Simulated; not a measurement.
# Is CoAg in the L11 ordering a stable metal?, part 2 of 3

Question: is the lattice of CoAg in the L11 ordering stable, and if so, what are its coupling constant and resistivity?

DFT PBE, scalar-relativistic, plane waves, PAW.

So far. Step 2 (Relaxing cell and atoms): The largest force is now zero by symmetry and the largest stress component 0.029 GPa. The relaxed cell has a = 2.709, c = 13.759 Å (conventional setting).

The structure was built from a prototype and need not be the compound's stable phase.

### Step 3. Tight relaxation

No force is left; the cell is relaxed once more with another smearing and tight thresholds.

input.yaml

```yaml
crystal:
  lattice:
    - [3.9246900761, 2.0094604343, 2.0094604343]
    - [2.0094604343, 3.9246900761, 2.0094604343]
    - [2.0094604343, 2.0094604343, 3.9246900761]
  atoms:
    - { symbol: Ag, position: [0.0, 0.0, 0.0] }
    - { symbol: Co, position: [0.5, 0.5, 0.5], spin: 2.01 }
kpoints:
  mp_grid: { grid: [12, 12, 12] }
hamiltonian:
  xc: pbe
scf:
  occupations: { method: gaussian, width: 0.15 }
output:
  forces: true
  stress: true
  eigenvalues: true
  populations: true
  write_density: true
  write_potential: true
  elf: true
  volumetric_format: npy
magnetization:
  spin_polarized: true
relax:
  adjacent_minimum: "off"
  f_tol: 0.001
  max_steps: 60
  cell: { stress_tol: 0.01 }
```

Command:

```console
dft run input.yaml --threads 4 --pin off --max-ram 8192MiB --backend cpu --events-out ev --progress --plain --runs-dir out
```

Numbers of over 12 decimals in the logs are rounded to 6 here.

What it wrote:

```text
[the first part of the log is left out]
  E_aug_tail   = 0.000390  (compensation charges beyond the density's cutoff)
  E_ewald      = -5522.734592
  E_smearing   = -0.021771  (= −TS)
  E_closure    = 0.000000  (closes the sum)
  Σ components = -12715.841827   (vs F -12715.841827, Δ=0.00e0)
[...]
--- Stress (GPa, compression-positive) ---
        0.006405      -0.000039      -0.000039
       -0.000039       0.006405      -0.000039
       -0.000039      -0.000039       0.006405
  P = ⅓ Tr σ = 0.0064 GPa (0.064 kbar)
--- Band table (eV; the first three rows and the last of 378) ---
[...]
--- Relaxed structure (3 steps of the walk, 3 accepted, 1 SCFs on fresh bases) ---
[...]
cell:  # Å, volume = 29.1319 Å³
    - [3.922765, 2.006882, 2.006882]
    - [2.006882, 3.922765, 2.006882]
    - [2.006882, 2.006882, 3.922765]
  atoms:
    - { symbol: Ag, position: [0, 0, 0] }
    - { symbol: Co, position: [0.500000, 0.500000, 0.500000] }
--- Löwdin populations: 2 sites ---
  site symbol       q [e]    m [muB]
     0     Ag     18.8083     0.0118
     1     Co     16.8022     1.7935
  spilling = 0.010819 (of n_electrons = 36.000000)
```

Run time: 14 s. Hardware: 4 threads of AMD EPYC 9R14 (Zen 4), shared host; peak memory 0.59 GiB.

Step by step:

| step | energy less that of the first step (eV) | largest force component (eV/Å) | pressure (GPa) | volume (Å³) |
| --- | --- | --- | --- | --- |
| 1 | 0.0000 | 0.0000 | 0.00 | 29.14 |
| 2 | 0.0000 | 0.0000 | 0.00 | 29.14 |
| 3 | 0.0000 | 0.0000 | 0.01 | 29.13 |
| 4 | 0.0000 | 0.0000 | 0.01 | 29.13 |

The log counts 1 steps on a newly chosen plane-wave basis, not all of them marked here; energy and pressure can jump at such steps.

| conventional cell, symmetrised | before | after | change |
| --- | --- | --- | --- |
| a (Å) | 2.709 | 2.709 | +0.0 % |
| b (Å) | 2.709 | 2.709 | +0.0 % |
| c (Å) | 13.759 | 13.746 | -0.1 % |
| volume (Å³/atom) | 14.57 | 14.57 | -0.0 % |

The relaxed structure:

```xyz
2
Lattice="3.9228 2.0069 2.0069 2.0069 3.9228 2.0069 2.0069 2.0069 3.9228" Properties=species:S:1:pos:R:3 pbc="T T T"
Ag    0.0000    0.0000    0.0000
Co    3.9683    3.9683    3.9683
```

Numbers from this step:

* magnetization: 1.712 μB
* absolute magnetization: 1.975 μB
* site moments: -0.009302, 1.820 μB
* pressure: 0.006405 GPa

Spin density in the ac plane of the conventional cell at fractional y = 0.000, with atoms of Ag and Co within 0.2 Å of it.

Ten even steps from '0' (0.0 e/Å³) to '9' (4.7 e/Å³), each cell a mean:
```
0000000000000000
0000000000000000
0000000000000000
0000000000000000
0000000000000000
0000000000000000
0000000000000000
0000000000000000
0000000000000000
0000000000000000
0000000000000000
9731000000000137
5420000000000024
0000000000000000
0000000000000000
0000000000000000
0000000000000000
0000000000000000
0000000000000000
0000000000000000
0000000000000000
0000000000000000
0000000000000000
0000000000000000
```
Columns run along a (2.7 Å), rows up along c (13.7 Å), edges of the conventional cell, whose origin can differ from the input's. Atoms in or near the plane, at fractional coordinates: Ag at (0.00, 0.00), Co at (0.00, 0.50).

Electrostatic potential energy in the ac plane of the conventional cell at fractional y = 0.000, with atoms of Ag and Co within 0.2 Å of it. With pseudopotentials it is smooth inside the atoms' cores, unlike the true potential.

Values in eV, 24 rows by 16 columns, each cell a mean:
```
-22 -21 -18 -13  -5   4  12  16  17  16  12   4  -6 -13 -18 -21
  3   4   6  10  13  16  17  18  18  18  17  16  13  10   6   4
 19  19  18  18  17  17  16  15  14  15  16  17  17  18  18  19
 19  19  18  17  14  10   5   0  -2   0   5  10  14  17  18  19
 20  19  19  17  15  12   8   4   3   4   8  12  15  17  19  19
 20  20  20  19  19  18  17  16  16  16  17  18  19  19  20  20
 20  19  19  18  17  15  14  12  12  12  14  15  17  18  19  19
 18  18  17  15  11   6   1  -3  -4  -3   1   5  11  15  17  18
 18  18  17  15  13   8   4   1   0   1   4   8  13  15  17  18
 17  18  18  17  17  17  16  16  15  16  16  17  17  17  18  18
 -7  -6  -2   4  11  15  17  19  19  19  17  15  11   4  -2  -6
-27 -27 -27 -25 -12   4  14  17  18  17  14   4 -12 -25 -27 -27
-26 -26 -25 -19  -6   7  15  17  18  17  15   7  -6 -19 -25 -26
  4   5   8  12  15  17  18  19  19  19  18  17  15  12   8   5
 18  18  18  17  16  15  14  12  12  12  14  15  17  17  18  18
 18  18  17  15  11   6   1  -3  -4  -2   1   6  11  15  17  18
 18  18  17  16  13   8   4   1   0   1   4   8  13  16  17  18
 20  20  20  19  18  17  16  15  15  15  16  17  18  19  20  20
 20  20  20  19  18  17  15  14  14  14  15  17  18  19  20  20
 19  19  18  17  14  10   4   0  -2   0   5  10  14  17  18  19
 19  19  18  17  15  12   8   4   3   4   8  12  15  17  18  19
 17  17  17  18  18  17  17  17  17  17  17  17  18  18  17  17
 -6  -5  -2   3   8  13  16  18  18  18  16  13   8   3  -2  -5
-26 -25 -22 -17  -9   0  10  15  16  15  10   0  -9 -17 -22 -25
```
Columns run along a (2.7 Å; values clipped at the 3rd and 97th percentile), rows up along c (13.7 Å), edges of the conventional cell, whose origin can differ from the input's. Atoms in or near the plane, at fractional coordinates: Ag at (0.00, 0.00), Co at (0.00, 0.50).

Valence density in the ac plane of the conventional cell at fractional y = 0.000, with atoms of Ag and Co within 0.2 Å of it. It is the smooth field of the valence electrons, not physical close to the nuclei.

Values in e/Å³, 24 rows by 16 columns, each cell a mean:
```
13 11  8  5  2  1  0  0  0  0  0  1  2  5  8 11
 1  1  1  1  0  0  0  0  0  0  0  0  0  1  1  1
 0  0  0  0  0  0  0  0  0  0  0  0  0  0  0  0
 0  0  0  0  0  0  1  1  1  1  1  0  0  0  0  0
 0  0  0  0  0  0  1  1  1  1  1  0  0  0  0  0
 0  0  0  0  0  0  0  0  0  0  0  0  0  0  0  0
 0  0  0  0  0  0  0  0  0  0  0  0  0  0  0  0
 0  0  0  0  0  1  1  2  2  2  1  1  0  0  0  0
 0  0  0  0  0  1  1  1  1  1  1  1  0  0  0  0
 0  0  0  0  0  0  0  0  0  0  0  0  0  0  0  0
 2  2  1  1  0  0  0  0  0  0  0  0  0  1  1  2
36 28 13  5  2  1  0  0  0  0  0  1  2  5 13 28
21 16  8  3  1  1  0  0  0  0  0  1  1  3  8 16
 1  1  1  0  0  0  0  0  0  0  0  0  0  0  1  1
 0  0  0  0  0  0  0  0  0  0  0  0  0  0  0  0
 0  0  0  0  1  1  1  2  2  2  1  1  0  0  0  0
 0  0  0  0  0  1  1  1  1  1  1  1  0  0  0  0
 0  0  0  0  0  0  0  0  0  0  0  0  0  0  0  0
 0  0  0  0  0  0  0  0  0  0  0  0  0  0  0  0
 0  0  0  0  0  0  1  1  1  1  1  0  0  0  0  0
 0  0  0  0  0  0  1  1  1  1  1  0  0  0  0  0
 0  0  0  0  0  0  0  0  0  0  0  0  0  0  0  0
 3  3  2  1  1  0  0  0  0  0  0  0  1  1  2  3
17 15 11  7  3  1  1  0  0  0  1  1  3  7 11 15
```
Columns run along a (2.7 Å), rows up along c (13.7 Å), edges of the conventional cell, whose origin can differ from the input's. Atoms in or near the plane, at fractional coordinates: Ag at (0.00, 0.00), Co at (0.00, 0.50).

The largest force is now zero by symmetry and the largest stress component 0.0064 GPa, small enough for phonons.

### Step 4. Phonons: q 2×2×2, k 8×8×8

Before any scattering is computed, the phonons show whether the structure is a minimum.

input.yaml

```yaml
crystal:
  lattice:
    - [3.9227647411, 2.0068823847, 2.0068823847]
    - [2.0068823847, 3.9227647411, 2.0068823847]
    - [2.0068823847, 2.0068823847, 3.9227647411]
  atoms:
    - { symbol: Ag, position: [0.0, 0.0, 0.0] }
    - { symbol: Co, position: [0.5, 0.5, 0.5], spin: 2.0 }
kpoints:
  mp_grid: { grid: [8, 8, 8] }
hamiltonian:
  xc: pbe
scf:
  occupations: { method: gaussian, width: 0.15 }
output:
  eigenvalues: true
  populations: true
magnetization:
  spin_polarized: true
phonons:
  method: dfpt
  qmesh: [2, 2, 2]
  temperatures: { t_max: 1000, t_step: 50 }
  qpath:
    path:
      - [[0.0, 0.0, 0.0], [0.5, 0.5, 0.5], [0.8139086, 0.1860914, 0.5]]
      - [[0.5, -0.1860914, 0.1860914], [0.5, 0.0, 0.0], [0.0, 0.0, 0.0], [0.3430457, -0.3430457, 0.0]]
      - [[0.6569543, 0.0, 0.3430457], [0.5, 0.0, 0.5], [0.0, 0.0, 0.0]]
    npoints: 10
```

What it wrote:

```text
[...]
Crystal: 2 atoms, lattice volume = 29.132 Å³
Basis set: ecut = 420 eV, 561 PW (Γ), exchange–correlation on 72×72×72 points (8 copies of the dense FFT grid, shifted against one another)
Bands: 23, of which v1, the nominal top of the filled ones, is band 18 counted from 1 (17 counted from 0)
Symmetry: 12 space group operations
[...]
k-points: 65 of 512
[...]
Starting moments: Σ|m| = 2 μB on 1 of 2 sites
[...]
SCF 1 converged in 13 iterations: F = -12715.830604 eV  dr2 = 1.55e-9
[...]
a single point of the input's cell can leave the moments in the input for a lower state (scf.lower_state_search): this run first made a single point of its cell. This run's own SCFs start from the density of the state that the single point found, with the moments in the input. The single point stayed on the moments in the input.
[...]
Stability of the state it starts from, as read at its close in the collinear treatment: not read negative (Ritz values of 1 − χ₀K, real part plus size of imaginary part, from 0.66 to 0.68, by its mixing steps under the symmetry group of the SCF that read it); its run was given moments
[...]
SCF iter   6: F=-12715.830604 eV  HF=-12715.830604 eV  |F-HF|=1.82e-12  |Δ(HF+E_count)|=  1.82e-12  Δρ=1.05e-7 (↑1.73e-8 ↓1.05e-7)  dr2=3.25e-12  dr2_m=7.31e-13  M=1.594 μB ∫|m|=1.931 μB  ethr=1.00e-12  ⟨swp⟩=3.0  Hψ=10635  notcnv=0
SCF 2 converged in 6 iterations: F = -12715.830604 eV  dr2 = 3.25e-12
[...]
SCF iter   4: F=-12715.830604 eV  HF=-12715.830604 eV  |F-HF|=1.82e-12  |Δ(HF+E_count)|=  1.82e-12  Δρ=3.83e-8 (↑3.83e-8 ↓2.11e-8)  dr2=6.66e-13  dr2_m=5.01e-14  M=1.594 μB ∫|m|=1.931 μB  ethr=1.00e-12  ⟨swp⟩=2.6  Hψ=6659  notcnv=0
SCF 3 converged in 4 iterations: F = -12715.830604 eV  dr2 = 6.66e-13
phonons: the bands overlap, so this run is a metal and interpolates without the dipole-dipole term. If the crystal is really an insulator or semiconductor, its LO-TO splitting is missing
NSCF: frozen V_eff on 65 k-points
WARN: eigensolver did not converge (σ=↓ k=22): 1 band(s) unlocked after 20 sweeps at ethr=1.01e-12 eV (storage-precision floor; scheduled 1.00e-12 eV) (lowest unlocked band 22, counted from 0; max residual 2.56e-6 eV among the unlocked bands, 2.56e-6 eV over every band; other slots of this pass that fall short are told together in one closing line; warning suppressed until the next SCF loop or pass starts)
[...]
DFPT response loops at q = (0, 0, 0) (fractional): preconditioner auto → Kerker (q_TF=auto, 2.826 Å⁻¹) (partly filled bands, converged f_vac=0.000); β = 1.00, the filter's whole step (`scf.mixing.beta` (0.30) is not read by the response loops under this deck's `scf.mixing.preconditioner`; to damp them name `kerker` or `kerker_dos`, under which they read `scf.mixing.beta`, and type it under 1.00, their step now; both keys bind the ground state too); Broyden in place of MSR1
[...]
SCF converged after 6 iterations
Magnetization: 1.5944 μB (18.7972 up, 17.2028 down)
Absolute magnetization: 1.9341 μB (∫|ρ↑−ρ↓|, with the PAW one-centre terms)
[...]
Per-site moments (μB) at R_I (Å): [(-0.027688, 1.117655), (1.742959, 1.117655)]
Free energy (F): -12715.830604 eV
[...]
Internal energy: -12715.805181 eV  (E = F + TS)
E sigma→0 (E₀):  -12715.817892 eV
Entropy (-TS):   -0.025424 eV (-12.712 meV/atom)
Fermi energy:    17.102307 eV
[...]
--- Band table (eV; the first three rows and the last of 130) ---
  k-point 0 ↑: bands = [... 14 lower, 14.1593, 15.0461, 15.0461, 15.5084, 15.5084, 16.3744, 20.9870, 34.0154, ... 1 higher]
  k-point 1 ↑: bands = [... 14 lower, 14.2937, 14.8500, 14.9579, 15.1861, 15.4604, 17.7136, 21.2144, 32.7643, ... 1 higher]
  k-point 2 ↑: bands = [... 14 lower, 14.2237, 14.5031, 15.0583, 15.3077, 15.5879, 19.4469, 22.3058, 27.9964, ... 1 higher]
  k-point 64 ↓: bands = [... 14 lower, 13.5510, 15.5650, 16.4991, 16.4991, 17.5809, 17.5809, 28.0192, 28.9956, ... 1 higher]
--- Phonons (Γ-DFPT): 2 representative perturbations + reference (Σ response iterations 6) ---
  ASR residual: 7.003e-5 → 0.000e0 eV/Å²; symmetrization residual: 3.917e-5 eV/Å²
  ASR residual per site (eV/Å²): 7.00e-5 4.75e-5
  Γ frequencies (cm⁻¹): 0.00 0.00 0.00 94.25 94.25 212.27
--- Phonons (arbitrary-q DFPT): 4 irreducible q on the 2×2×2 mesh ---
  q = [0.0000, 0.0000, 0.0000] (star 1, of the zone-centre solve; hermiticity 2.67e-5, symmetrization 7.95e-12): -0.00 0.00 0.00 94.25 94.25 212.27
  q = [0.0000, 0.0000, -0.5000] (star 3, 4 solved perturbations in 820 linear systems a pass and spin channel, the states on 260 of 512 k-point pairs; hermiticity 1.56e-6, symmetrization 4.98e-13): 76.62 99.79 100.13 135.60 182.62 244.36
[...]
q = [-0.5000, -0.5000, -0.5000] (star 1, 2 solved perturbations on 150 of 512 k-point pairs; hermiticity 9.85e-12, symmetrization 4.76e-12): 55.53 55.53 77.25 77.25 127.71 178.61
  sum rule: each row above includes the acoustic sum rule's correction from the zone centre's row sums; it moved no ω² by more than (0.51 cm⁻¹)²
  mesh force constants: q→R imaginary residual 1.04e-17; ASR residual 7.003e-5 → 0.000e0 eV/Å²; symmetrization residual 3.553e-15 eV/Å²
  interpolated dispersion: 73 rows × 6 modes
  density of states and harmonic sums: on the 26×26×26 q-mesh, interpolated from the force constants of a 2×2×2 supercell (no non-analytic term)
  largest difference from the sums on the solved wave vectors: F 1.52e-1 eV, S 2.06e-4 and C_V 5.41e-5 eV/K
  zero-point energy: 0.046726 eV/cell   skipped modes (ω ≤ 0): 200, of them read as no rigid motion or as one in doubt: 197 (1.220e-1 modes/cell left out, lowest -39.87 cm⁻¹)   left out of the sums: 2.04e-2 of the cell's modes: C_V's classical limit lies that fraction below 3 k_B per atom; for a crystal, a wire or a layer, F and S can be off by more, and a phonons.interpolated_qmesh denser along its periods is the remedy for the sampling
--- Löwdin populations: 2 sites ---
  site symbol       q [e]    m [muB]
     0     Ag     18.8028    -0.0135
     1     Co     16.8080     1.7165
  spilling = 0.010809 (of n_electrons = 36.000000)
```

Run time: 1.7 min. Hardware: 4 threads; peak memory 1.4 GiB; 6.5 min of CPU time.

Reading the cycles: dr2 is the Hartree energy of the density residual (eV), the measure of convergence; HF is the Harris–Foulkes estimate of the energy, which meets the free energy F at convergence.

This step gave:

```
magnetization                                                                  : 1.594 μB
absolute magnetization                                                         : 1.934 μB
site moments                                                                   : -0.02769, 1.743 μB
share of imaginary modes in the plain interpolation between solved wavevectors : 0.0191
highest frequency, solved or plainly interpolated                              : 249.3 cm⁻¹
```

Solved on the 2×2×2 mesh alone; all other wavevectors are interpolated. Phonon branches along the path, in cm⁻¹:

| point | branch 1 | branch 2 | branch 3 | branch 4 | branch 5 | branch 6 |
| --- | --- | --- | --- | --- | --- | --- |
| Γ | 0 | 0 | 0 | 94 | 94 | 212 |
| halfway | 34 | 34 | 80 | 88 | 88 | 200 |
| T | 56 | 56 | 77 | 77 | 128 | 179 |
| halfway | 43 | 73 | 116 | 136 | 166 | 198 |
| H2 | 14 | 84 | 129 | 177 | 201 | 222 |
| jump to H0 | 14 | 84 | 129 | 177 | 201 | 222 |
| halfway | 54 | 95 | 115 | 163 | 190 | 233 |
| L | 77 | 100 | 100 | 136 | 183 | 244 |
| halfway | 67 | 67 | 87 | 110 | 178 | 199 |
| Γ | 0 | 0 | 0 | 94 | 94 | 212 |
| halfway | 50 | 87 | 90 | 130 | 193 | 197 |
| S0 | 19 | 85 | 128 | 176 | 205 | 220 |
| jump to S2 | 19 | 85 | 128 | 176 | 205 | 220 |
| halfway | -32 | 70 | 133 | 163 | 181 | 241 |
| F | -40 | 59 | 134 | 140 | 183 | 249 |
| halfway | 40 | 55 | 105 | 115 | 174 | 202 |
| Γ | 0 | 0 | 0 | 94 | 94 | 212 |

The phonon branches as a text plot (rows in cm⁻¹; labels by their first letter):

```
    243 |                   ***                     ******
    231 |            **   **   *                   *
    219 |           *  ***      *             *****       *
    207 |**        *    **         ********* *   *         ******
    195 |  **     *    *  *     ***         ***** *
    183 |    *****    *    *****  *               **********
    171 |         ********                 *   ***          *
    159 |           *     **                  *     *
    147 |        * *        *      *         *       *       *
    135 |      **** ***      ***          * *     *********
    123 |    ** *  *   ***      **  *            *        **  *
    111 |   *     *       **      *  *   * *  ***          *** *
     99 |*     * *        *******  ********  **              ****
     87 | ***   *      ***      ****       *** ****           *
     75 |  * **********     ******  *     **       **
     63 |     ***          *      **     **          *******   *
     50 | * **   *        *        ***     ****             **
     38 |  *      *      *          **  ***    ***          *** *
     26 | *        *    *            ** **                 *   *
     14 |*          *  *              * *                 *     *
      2 |*                             *          *
    -10 |            **
    -22 |                                          *     *
    -34 |                                           *****
         Γ   T        H|H    L         Γ         S|S   F        Γ
```

Lowest modes at the softest wavevector of the mesh. Modes at q = (0.500, 0.500, 0.000), with each element's share of the kinetic energy (negative means imaginary):

| mode | frequency (cm⁻¹) | Ag % | Co % |
| --- | --- | --- | --- |
| 1 | -39.9 | 48 | 52 |
| 2 | 59.0 | 9 | 91 |
| 3 | 134.4 | 43 | 57 |
| 4 | 139.8 | 91 | 9 |
| 5 | 183.2 | 17 | 83 |
| 6 | 249.3 | 91 | 9 |

Displacements in mode 1 (-39.9 cm⁻¹), the largest set to 1, in the home cell:
```
Ag1  0.46  0.46  0.44
Co2  0.32  0.32 -1.00
```

Displacements in mode 4 (139.8 cm⁻¹), the largest set to 1, in the home cell:
```
Ag1 -1.00  1.00  0.00
Co2 -0.43  0.43  0.00
```

Among the solved wavevectors the lowest mode, translations apart, is -39.9 cm⁻¹, imaginary.

(Continued in part 3 of 3.)

[Logs are printed without paths, hosts, clocks, repeated set-up lines and the standing remarks that a program may print on its own settings, such as how far it seeks lower states.]

[Hosts, paths, dates, database ids (printed as entryN), source tags and the programs' standing remarks are cut or masked in the printed files.]
